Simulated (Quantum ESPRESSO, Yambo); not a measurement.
Two runs on CaClF (1T monolayer (Janus)).

The cell holds 3 atoms: 1 Ca, 1 F and 1 Cl. Its edges and angles: a = 3.806 Å, b = 3.806 Å, c = 15.000 Å, α = 90.0°, β = 90.0°, γ = 120.0°. Vacuum lies along c.

```xyz
3
Lattice="3.8065 0.0000 0.0000 -1.9032 3.2965 0.0000 0.0000 0.0000 15.0000" Properties=species:S:1:pos:R:3
Ca    0.0000    0.0000    7.7445
F     0.0000    2.1977    8.5886
Cl    1.9032    1.0988    6.1669
```

The structure was relaxed with PBE. The runs that relaxed it are not among those shown.

The first (Yambo, G0W0 on PBE, norm-conserving files, 6×6×1 mesh, 100 bands, screening to 108.8 eV, Godby-Needs plasmon pole) moved the gap on the mesh from 5.15 eV to 8.54 eV.

Question: What gap does the second give (Yambo, evGW0 on PBE, norm-conserving files, 6×6×1 mesh, 100 bands, screening to 108.8 eV, Godby-Needs plasmon pole, carried to self-consistency)?

8.68 eV, that is +0.14 eV from the first. Updating the levels in G widens the gap a little.

Wall times in the study that this comes from, which may hold more runs than are used here (PBE, CaClF, 3 atoms, cutoff 72 Ry), all on 4 MPI ranks of Arm Neoverse V2, shared host:

| program | run | k-mesh | bands | wall time |
| --- | --- | --- | --- | --- |
| Quantum ESPRESSO's pw.x | SCF | 9×9×1 | – | 13 s |
| Quantum ESPRESSO's pw.x | states at fixed density | 6×6×1 | 100 | 24 s |

Each time is that of one step. Some steps read the files of earlier runs, which need not all be listed here.

[Paths, hosts, dates, memory and timing lines, banners, echoed tables and standing remarks are left out of the program output.]

[Logs are printed without paths, hosts, clocks, repeated set-up lines and the standing remarks that a program may print on its own settings, such as how far it seeks lower states.]

[Runs of the session that timed out or met a known fault of the program may be left out.]

[Hosts, paths, dates, database ids (printed as entryN), source tags and the programs' standing remarks are cut or masked in the printed files.]

[This study's Quantum ESPRESSO runs used version 7.5.]
